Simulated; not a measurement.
## Ti2CO2 MXene monolayer in a perpendicular field

Wanted: the out-of-plane response of the Ti2CO2 MXene monolayer. A positive field points along +c.

Program: an electronic-structure code. Level of theory: plane-wave DFT, PBE-D3(BJ), built-in PAW, in the first sound run; inputs show where later runs differ. Results are calculated unless marked as measured.

**1. Set-up**

The cell holds 5 atoms: 2 O, 2 Ti and 1 C. Cell: a = 3.100 Å, b = 3.100 Å, c = 40.243 Å, α = 90.0°, β = 90.0°, γ = 120.0°. Vacuum lies along c.

**2. Relaxation**

The starting cell is a guess, so the in-plane lattice and the atoms are relaxed first, with the slab cut off from its images along the normal.

File input.yaml:

```yaml
crystal:
  lattice:
    - [3.10024, 0.0, 0.0]
    - [-1.55012, 2.6848865978, 0.0]
    - [0.0, 0.0, 40.2430602246]
  atoms:
    - { symbol: O, position: [0.3333333333, 0.6666666667, 0.4423122869] }
    - { symbol: Ti, position: [0.6666666667, 0.3333333333, 0.4696029054], spin: 1.0 }
    - { symbol: C, position: [0.0, 0.0, 0.5] }
    - { symbol: Ti, position: [0.3333333333, 0.6666666667, 0.5303970946], spin: 1.0 }
    - { symbol: O, position: [0.6666666667, 0.3333333333, 0.5576877131] }
  periodic: [true, true, false]
magnetization:
  spin_polarized: true
kpoints:
  mp_grid: { grid: [12, 12, 1] }
hamiltonian:
  xc: pbe
  dispersion: d3bj
scf:
  occupations: { method: fermi_dirac, width: 0.05 }
  convergence: { dr2_threshold: 1.0e-09 }
relax:
  f_tol: 0.004
  max_steps: 90
  cell: {}
output:
  write_potential: true
  write_density: true
  volumetric_format: npy
```

Run with:

```sh
$ dft run input.yaml --threads 4 --pin off --max-ram 6144MiB --backend cpu --events-out ev --progress --plain --runs-dir out
```

Numbers of over 12 decimals in the logs are rounded to 6 here.

What it wrote:

```text
Warning: relax.cell: scf.convergence.dr2_threshold = 1e-9 eV is looser than the 2.3318805884e-10 eV advised for a relaxation that steers and ends on the stress (1e-10 eV for each atom of the cell: 5, times the square of relax.cell.stress_2d_tol = 0.05 N/m over 14.6 Å (the atoms' height at the walk's start and 5 Å past either face), 3.415e-2 GPa, over a crystal's default 0.05). What an SCF threshold leaves in a stress goes as its square root, and in the free energy as the threshold itself, and one threshold admits the most on a small cell: [figures from the program's tests cut] Set scf.convergence.dr2_threshold to 2.3318805884e-10 eV or tighter. [rest of the remark cut]
Engine: dft, x86_64-unknown-linux-gnu
Pseudopotentials: kind: paw
Pseudopotential: O, paw, valence charge 6, recommended cutoff 420 eV (normal), O.paw
Pseudopotential: Ti, paw, valence charge 12, recommended cutoff 420 eV (normal), Ti.paw
Pseudopotential: C, paw, valence charge 4, recommended cutoff 420 eV (normal), C.paw
Functional definition: PBE
  parameter kappa = 0.804
  parameter beta = 0.066725
  exchange = pbe_x(kappa = kappa, mu = beta*pi^2/3)
  correlation = pbe_c(beta = beta)
Crystal: 5 atoms, lattice volume = 334.975 Å³
Basis set: ecut = 420 eV, 6531 PW (Γ), exchange–correlation on 48×48×540 points (8 copies of the dense FFT grid, shifted against one another)
Bands: 26, of which v1, the nominal top of the filled ones, is band 20 counted from 1 (19 counted from 0)
Symmetry: 12 space group operations
Space group: P-3m1 (ITA 164), of the structure as read, at distance tolerance 6.9e-5 Å
Magnetic group: BNS 164.85 (UNI 1315), of the structure as read, at distance tolerance 6.9e-5 Å
k-points: 19 of 144
Non-local potential: O, projectors of the file, l = 0: 2, l = 1: 2, l = 2: 1
Non-local potential: Ti, projectors of the file, l = 0: 3, l = 1: 2, l = 2: 3, l = 3: 1
Non-local potential: C, projectors of the file, l = 0: 2, l = 1: 2, l = 2: 1
PAW form: soft (Blöchl's): semilocal exchange-correlation on the pseudo side does not see the compensation charge
PAW one-centre angular grid: O, 110 points (default); XC on 64 Gauss nodes
PAW one-centre angular grid: Ti, 590 points (default); XC on 64 Gauss nodes
PAW one-centre angular grid: C, 110 points (default); XC on 64 Gauss nodes
Initial density: superposition of atomic densities (neutral atoms: chi_scale 0, normalization atom)
Starting moments: Σ|m| = 2 μB on 2 of 5 sites
Initial wavefunctions: pseudopotential atomic-orbital guess
Functional: x = pbe(κ = 0.804, μ = 0.219515), c = pbe(β = 0.066725)
SCF iter   1: F=—  HF=-6396.064306 eV  |F-HF|=—  |Δ(HF+E_count)|=         —  Δρ=4.97e-2 (↑4.97e-2 ↓3.66e-2)  dr2=2.76e1  dr2_m=8.15e-1  M=0.000 μB ∫|m|=0.486 μB  β_m=0.30  ethr=3.10e-3  ⟨swp⟩=11.4  Hψ=6618  notcnv=0
Mixer restart at iter 1: flushing history
preconditioner: auto → Resta (q_TF=auto, 1.915 Å⁻¹)  ε∞=2.0  [insulator: Δε(μ)=1.412 eV  Ē_g=9.827 eV  σ=0.050 eV  W_gap=1.00  n_scr=24 (ndim 8)  ℏωp=9.9 eV  f_vac=0.799  D(μ)=0.00/eV (n_scr^D=0)  ε∞_Penn≈2.0  vacuum switching on, ρ_ref=7.0e-3 e/Å³]
spin=Collinear: Resta preconditioning applied to the charge; magnetization (m = ρ↑ − ρ↓) channel mixes plain (no charge-response kernel on spin).
SCF iter   2: F=—  HF=-6390.075780 eV  |F-HF|=—  |Δ(HF+E_count)|=    5.99e0  Δρ=1.52e-2 (↑1.52e-2 ↓1.39e-2)  dr2=1.37e0  dr2_m=3.42e-1  M=0.000 μB ∫|m|=0.627 μB  β_m=0.31  ethr=3.10e-3  ⟨swp⟩=5.4  Hψ=3417  notcnv=0  defer=43
SCF iter   3: F=—  HF=-6390.275685 eV  |F-HF|=—  |Δ(HF+E_count)|=   2.00e-1  Δρ=9.94e-3 (↑9.94e-3 ↓9.84e-3)  dr2=3.67e-1  dr2_m=1.76e-1  M=0.002 μB ∫|m|=0.506 μB  β_m=0.41  ethr=3.10e-3  ⟨swp⟩=2.7  Hψ=1704  notcnv=0  defer=40
SCF iter   4: F=—  HF=-6390.508852 eV  |F-HF|=—  |Δ(HF+E_count)|=   2.33e-1  Δρ=6.88e-3 (↑5.70e-3 ↓6.88e-3)  dr2=2.30e-1  dr2_m=6.30e-2  M=0.001 μB ∫|m|=0.413 μB  β_m=0.54  ethr=9.18e-4  ⟨swp⟩=3.2  Hψ=1922  notcnv=0  defer=38
SCF iter   5: F=—  HF=-6390.731454 eV  |F-HF|=—  |Δ(HF+E_count)|=         —  Δρ=1.94e-3 (↑1.94e-3 ↓1.51e-3)  dr2=2.89e-3  dr2_m=8.13e-3  M=-0.001 μB ∫|m|=0.153 μB  β_m=0.54  ethr=5.74e-4  ⟨swp⟩=3.6  Hψ=2119  notcnv=0  defer=39
SCF iter   6: F=—  HF=-6390.734314 eV  |F-HF|=—  |Δ(HF+E_count)|=   2.86e-3  Δρ=1.20e-3 (↑1.20e-3 ↓1.04e-3)  dr2=7.10e-4  dr2_m=3.50e-3  M=-0.001 μB ∫|m|=0.103 μB  β_m=0.77  ethr=7.22e-6  ⟨swp⟩=4.1  Hψ=2797  notcnv=0  defer=34
SCF iter   7: F=—  HF=-6390.736153 eV  |F-HF|=—  |Δ(HF+E_count)|=   1.84e-3  Δρ=2.27e-4 (↑1.72e-4 ↓2.27e-4)  dr2=1.41e-4  dr2_m=6.01e-5  M=-0.000 μB ∫|m|=0.014 μB  β_m=0.77  ethr=1.78e-6  ⟨swp⟩=3.6  Hψ=2458  notcnv=0  defer=34
SCF iter   8: F=—  HF=-6390.736175 eV  |F-HF|=—  |Δ(HF+E_count)|=   2.17e-5  Δρ=8.74e-5 (↑8.74e-5 ↓5.52e-5)  dr2=3.94e-5  dr2_m=8.67e-6  M=-0.000 μB ∫|m|=0.005 μB  β_m=0.88  ethr=3.53e-7  ⟨swp⟩=4.0  Hψ=2397  notcnv=0  defer=33
SCF iter   9: F=—  HF=-6390.736197 eV  |F-HF|=—  |Δ(HF+E_count)|=   2.20e-5  Δρ=2.27e-5 (↑1.52e-5 ↓2.27e-5)  dr2=3.81e-6  dr2_m=2.81e-7  M=-0.000 μB ∫|m|=0.001 μB  β_m=0.80  ethr=9.86e-8  ⟨swp⟩=2.8  Hψ=1615  notcnv=0  defer=33
SCF iter  10: F=—  HF=-6390.736197 eV  |F-HF|=—  |Δ(HF+E_count)|=   6.38e-8  Δρ=4.58e-6 (↑4.09e-6 ↓4.58e-6)  dr2=2.43e-7  dr2_m=2.46e-9  M=-0.000 μB ∫|m|=0.000 μB  β_m=0.90  ethr=9.52e-9  ⟨swp⟩=3.8  Hψ=2323  notcnv=0  defer=33
SCF iter  11: F=—  HF=-6390.736197 eV  |F-HF|=—  |Δ(HF+E_count)|=   1.56e-7  Δρ=1.34e-6 (↑1.21e-6 ↓1.34e-6)  dr2=1.07e-8  dr2_m=7.37e-11  M=0.000 μB ∫|m|=0.000 μB  β_m=0.87  ethr=6.08e-10  ⟨swp⟩=3.2  Hψ=1891  notcnv=0  defer=33
SCF iter  12: F=—  HF=-6390.736197 eV  |F-HF|=—  |Δ(HF+E_count)|=   1.01e-9  Δρ=3.13e-7 (↑3.13e-7 ↓3.13e-7)  dr2=1.53e-9  dr2_m=2.95e-11  M=-0.000 μB ∫|m|=0.000 μB  β_m=0.83  ethr=2.68e-11  ⟨swp⟩=3.2  Hψ=2150  notcnv=0  defer=33
SCF iter  13: F=-6390.736197 eV  HF=-6390.736197 eV  |F-HF|=1.03e-10  |Δ(HF+E_count)|=  3.86e-10  Δρ=4.64e-8 (↑4.64e-8 ↓4.45e-8)  dr2=4.25e-11  dr2_m=8.80e-13  M=0.000 μB ∫|m|=0.000 μB  ethr=2.50e-12  ⟨swp⟩=8.3  Hψ=7381  notcnv=0
WARN: the starting moments were not kept: the SCF closed with an absolute magnetisation of 9.4e-7 μB, where they sum to 2 μB in size (2 sites). That is at most 0.1 of that sum. Measured as dr2_m measures the in/out step, that magnetisation stands 2.1e-13 eV from none, at or under the dr2_threshold of 1.0e-9 eV: it is no larger than a step whose dr2_m would equal this threshold. The system may hold no moment; this SCF [...]
SCF 1 converged in 13 iterations: F = -6390.736197 eV  dr2 = 4.25e-11
[...]
relax step   6: F+E_penalty+E_count = -6391.59172986 eV  Δ(F+E_penalty+E_count) = -8.520e-5 eV  max|allowed force component| = 3.213e-4 eV/Å  Δτ_max = 0.0011 Å  P = -0.007 N/m  Ω = 316.165 Å³  energy of the carried Pulay correction = +1.088e-2 eV  fix = [c, alpha, beta]  reactions: c -0.000 N/m  (8 SCF iters, accepted)
[...]
relax step   7: F+E_penalty+E_count = -6391.58437450 eV  Δ(F+E_penalty+E_count) = +7.355e-3 eV  max|allowed force component| = 1.177e-3 eV/Å  Δτ_max = 0.0000 Å  P = -0.219 N/m  Ω = 316.165 Å³  fix = [c, alpha, beta]  reactions: c -0.000 N/m  stress off target by 2.19e-1 N/m on what of the cell is left free  SCF on the basis re-selected at this cell (its energy is not comparable with the rows above)  (8 SCF iters)
[...]
relax step   8: F+E_penalty+E_count = -6391.58467313 eV  Δ(F+E_penalty+E_count) = -2.986e-4 eV  max|allowed force component| = 1.001e-3 eV/Å  Δτ_max = 0.0012 Å  P = +0.022 N/m  Ω = 315.747 Å³  energy of the carried Pulay correction = +2.363e-4 eV  fix = [c, alpha, beta]  reactions: c +0.000 N/m  (10 SCF iters, accepted)
iter 1 solved again at ethr=9.52e-8 eV; its pass at ethr=3.10e-3 eV (dr2=3.81e-5 eV) is discarded
SCF iter   1: F=—  HF=-6391.584479 eV  |F-HF|=—  |Δ(HF+E_count)|=         —  Δρ=1.53e-6 (↑1.52e-6 ↓1.53e-6)  dr2=5.83e-9  dr2_m=4.32e-13  M=-0.000 μB ∫|m|=0.000 μB  β_m=0.65  ethr=9.52e-8  ⟨swp⟩=6.7  Hψ=11324  notcnv=0
eigensolver tolerance schedule: the retry pair's looser diagonalisation over-reported the residual by 6532.11 of it (diagonalisation noise at 0.25 of the residual, at the tolerance the schedule requests for it); recorded, not acted on — ethr = c·dr2/N_el stays at c = 1.0e-1
preconditioner: auto → Resta (q_TF=auto, 1.934 Å⁻¹)  ε∞=2.3  [insulator: Δε(μ)=0.308 eV  Ē_g=8.869 eV  σ=0.050 eV  W_gap=0.90  n_scr=24 (ndim 8)  ℏωp=10.2 eV  f_vac=0.815  D(μ)=0.08/eV (n_scr^D=2)  ε∞_Penn≈2.3  vacuum switching on, ρ_ref=5.7e-3 e/Å³]
spin=Collinear: Resta preconditioning applied to the charge; magnetization (m = ρ↑ − ρ↓) channel mixes plain (no charge-response kernel on spin).
SCF iter   2: F=—  HF=-6391.584510 eV  |F-HF|=—  |Δ(HF+E_count)|=   3.13e-5  Δρ=8.35e-7 (↑8.35e-7 ↓8.34e-7)  dr2=7.41e-9  dr2_m=1.00e-13  M=-0.000 μB ∫|m|=0.000 μB  β_m=0.41  ethr=1.46e-11  ⟨swp⟩=5.8  Hψ=3753  notcnv=0
SCF iter   3: F=—  HF=-6391.584510 eV  |F-HF|=—  |Δ(HF+E_count)|=   1.15e-9  Δρ=4.89e-7 (↑4.87e-7 ↓4.89e-7)  dr2=9.69e-10  dr2_m=1.12e-13  M=-0.000 μB ∫|m|=0.000 μB  β_m=0.46  ethr=1.46e-11  ⟨swp⟩=2.5  Hψ=1513  notcnv=0
SCF iter   4: F=-6391.584510 eV  HF=-6391.584510 eV  |F-HF|=1.04e-10  |Δ(HF+E_count)|=  5.95e-10  Δρ=2.52e-7 (↑2.52e-7 ↓2.49e-7)  dr2=2.66e-10  dr2_m=3.15e-14  M=-0.000 μB ∫|m|=0.000 μB  ethr=2.42e-12  ⟨swp⟩=12.4  Hψ=8110  notcnv=0
the starting moments were not kept: the SCF closed with an absolute magnetisation of 3.2e-7 μB, where they sum to 2 μB in size (2 sites). That is at most 0.1 of that sum. Measured as dr2_m measures the in/out step, that magnetisation stands 1.6e-14 eV from none, at or under the dr2_threshold of 1.0e-9 eV: it is no larger than a step whose dr2_m would equal this threshold.
SCF 9 converged in 4 iterations: F = -6391.584510 eV  dr2 = 2.66e-10
relax step   9: F+E_penalty+E_count = -6391.58451010 eV  Δ(F+E_penalty+E_count) = +1.630e-4 eV  max|allowed force component| = 9.785e-4 eV/Å  Δτ_max = 0.0000 Å  P = +0.018 N/m  Ω = 315.747 Å³  fix = [c, alpha, beta]  reactions: c +0.000 N/m  stress off target by 1.80e-2 N/m on what of the cell is left free  SCF on the basis re-selected at this cell (its energy is not comparable with the rows above)  (4 SCF iters)
basis re-selected at this cell: Δ(F+E_penalty+E_count) = +1.630e-4 eV, ΔP = -0.004 N/m vs the last step (what re-selecting the basis moved, of the pressure what is left beyond the Pulay correction that the steps carried, after the strain that the cell walked since its last selection, with what the two solves' SCF thresholds leave and, on support functions, any second-order correction that the steps lacked; it is no m [...]
WARN: The output density's exchange-correlation potential varies sharply where the density is thin. Do not read a vacuum level from v_tot or v_xc, or from such a field of the output density. On a cell that repeats whose density bears no net charge and no dipole along the vacuum's axis use v_es (v_loc + v_h of the components); under efield.dipole_correction with no amplitude use v_es + v_field, which holds any externa [...]
SCF converged after 4 iterations
Magnetization: -0.0000 μB (20.0000 up, 20.0000 down)
Absolute magnetization: 0.0000 μB (∫|ρ↑−ρ↓|, with the PAW one-centre terms)
Spin contamination: 0.0000 ħ² per cell (⟨S²⟩ above its minimum at these occupations)
Per-site moments (μB) at R_I (Å): [(-3.159136094374684e-8, 0.809928), (4.6287147837022116e-8, 0.809928), (-9.204705243720039e-8, 0.895719), (4.628714786257497e-8, 0.809928), (-3.15913609113902e-8, 0.809928)]
Free energy (F): -6391.584510 eV
Harris-Foulkes:  -6391.584510 eV  (|F-HF|=1.04e-10)
Internal energy: -6391.583552 eV  (E = F + TS)
E sigma→0 (E₀):  -6391.584031 eV
Entropy (-TS):   -0.000958 eV (-0.192 meV/atom)
Fermi energy:    -5.715645 eV
--- Per-component energies (eV) ---
  E_band       = -1036.459883
  E_kinetic    = 986.076460
  E_local      = -153130.325108  (includes V_loc(G=0)·N_el)
  E_nonlocal   = 130.593945
  E_hartree    = 75943.199782
  E_xc         = -393.797267
  E_vxc        = -496.083228  (∫ρ·V_xc dr)
  E_paw        = -2506.185261  (= ΣΔE_a)
  E_vpaw       = -413.126340  (= ΣTr[D̂ρ^β])
  E_aug_tail   = 0.005253  (compensation charges beyond the density's cutoff)
  E_ewald      = 72580.020815
  E_disp       = -1.172170  (pairwise vdW)
  E_smearing   = -0.000958  (= −TS)
  E_closure    = 0.000000  (closes the sum)
  Σ components = -6391.584510   (vs F -6391.584510, Δ=0.00e0)
--- Forces (eV/Å), atoms counted from 1 ---
  atom   1  O      0.00000000    -0.00000000     0.00033875
  atom   2  Ti     0.00000000    -0.00000000     0.00097847
  atom   3  C     -0.00000000     0.00000000     0.00000000
  atom   4  Ti     0.00000000     0.00000000    -0.00097847
  atom   5  O      0.00000000     0.00000000    -0.00033875
  max |Σ_I F_I| component: 4.63e-18 eV/Å
--- 2D stress c σ (N/m, compression-positive) ---
        0.018013       0.000000       0.000000
       -0.000000       0.018013      -0.000000
        0.000000      -0.000000       0.000000
  P = ½ c Tr σ = 0.0180 N/m
--- Band table (eV; the first three rows and the last of 38) ---
  k-point 0 ↑: bands = [... 16 lower, -10.3516, -6.9821, -5.8391, -5.8391, -5.1723, -5.1723, -4.3452, -4.3452, ... 2 higher]
  k-point 1 ↑: bands = [... 16 lower, -10.1665, -6.8649, -6.5910, -6.3087, -4.9844, -4.7182, -4.4329, -4.3028, ... 2 higher]
  k-point 2 ↑: bands = [... 16 lower, -9.8534, -7.7636, -6.8781, -6.8461, -5.1381, -4.4734, -4.1679, -3.8722, ... 2 higher]
  k-point 18 ↓: bands = [... 16 lower, -9.9229, -9.0086, -8.7040, -8.7040, -4.6455, -4.2152, -4.2152, -3.3949, ... 2 higher]
  the weakly bound empty levels are not read free of the cell's end (no_gap_told)
--- Relaxed structure (7 steps of the walk, 7 accepted, 2 SCFs on fresh bases) ---
  F+E_penalty+E_count = -6391.58451010 eV   max|allowed force component| = 9.785e-4 eV/Å   (the final SCF, on the basis selected at the relaxed cell)
  cell:  # Å, volume = 315.7473 Å³
    - [3.009948, 0, 0]
    - [-1.504974, 2.606691, 0]
    - [0, 0, 40.2430602246]
  atoms:
    - { symbol: O, position: [0.333333, 0.666667, 0.444936] }
    - { symbol: Ti, position: [0.666667, 0.333333, 0.467646] }
    - { symbol: C, position: [0, 0, 0.5] }
    - { symbol: Ti, position: [0.333333, 0.666667, 0.532354] }
    - { symbol: O, position: [0.666667, 0.333333, 0.555064] }
```

Wall time 51 s (4 threads of Intel Xeon Platinum 8488C (Sapphire Rapids), shared host); peak memory 0.95 GiB; 3.3 min of CPU time.

The steps of the relaxation:

```csv
step,energy less that of the first step (eV),largest force component (eV/Å),volume (Å³)
1,0.0000,3.5648,334.97
2,-0.7923,0.8177,318.01
3,-0.8266,0.5499,319.68
4,-0.8553,0.0640,316.20
5,-0.8554,0.0360,316.23
6,-0.8555,0.0003,316.16
7*,-0.8482,0.0012,316.16
8,-0.8485,0.0010,315.75
9*,-0.8483,0.0010,315.75
```

Relaxation steps marked * repeat the geometry before them on a plane-wave basis chosen anew for their cell, so energy and pressure can jump there.

Forces are held to the 12 operations that the run works with; a distortion that breaks them can't arise in this run.

```csv
cell as run,before,after,change
a (Å),3.100,3.010,-2.9 %
b (Å),3.100,3.010,-2.9 %
```

The atoms that moved most (Å, along periodic axes as changes of fractional coordinates times the final cell, across vacuum about the mean position):

```csv
atom,dx,dy,dz,length
O5,0.000,0.000,-0.106,0.106
O1,0.000,0.000,0.106,0.106
Ti4,0.000,0.000,0.079,0.079
Ti2,0.000,0.000,-0.079,0.079
```

Final coordinates:

```xyz
5
Lattice="3.0099 0.0000 0.0000 -1.5050 2.6067 0.0000 0.0000 0.0000 40.2431" Properties=species:S:1:pos:R:3
O     0.0000    1.7378   17.9056
Ti    1.5050    0.8689   18.8195
C     0.0000    0.0000   20.1215
Ti    0.0000    1.7378   21.4235
O     1.5050    0.8689   22.3375
```

Numbers from this step:

| Item | Value |
| --- | --- |
| energy at zero smearing | -6391.5840 eV |

The lattice constant a goes from 3.100 to 3.010 Å.

(Continued in part 2 of 3.)

[Logs are printed without paths, hosts, clocks, repeated set-up lines and the standing remarks that a program may print on its own settings, such as how far it seeks lower states.]

[Hosts, paths, dates, database ids (printed as entryN), source tags and the programs' standing remarks are cut or masked in the printed files.]

[Maps of the electrostatic potential energy from the program leave out the sawtooth potential of an applied field or a dipole correction, so their vacuum need not be flat; planar profiles and work functions include it.]
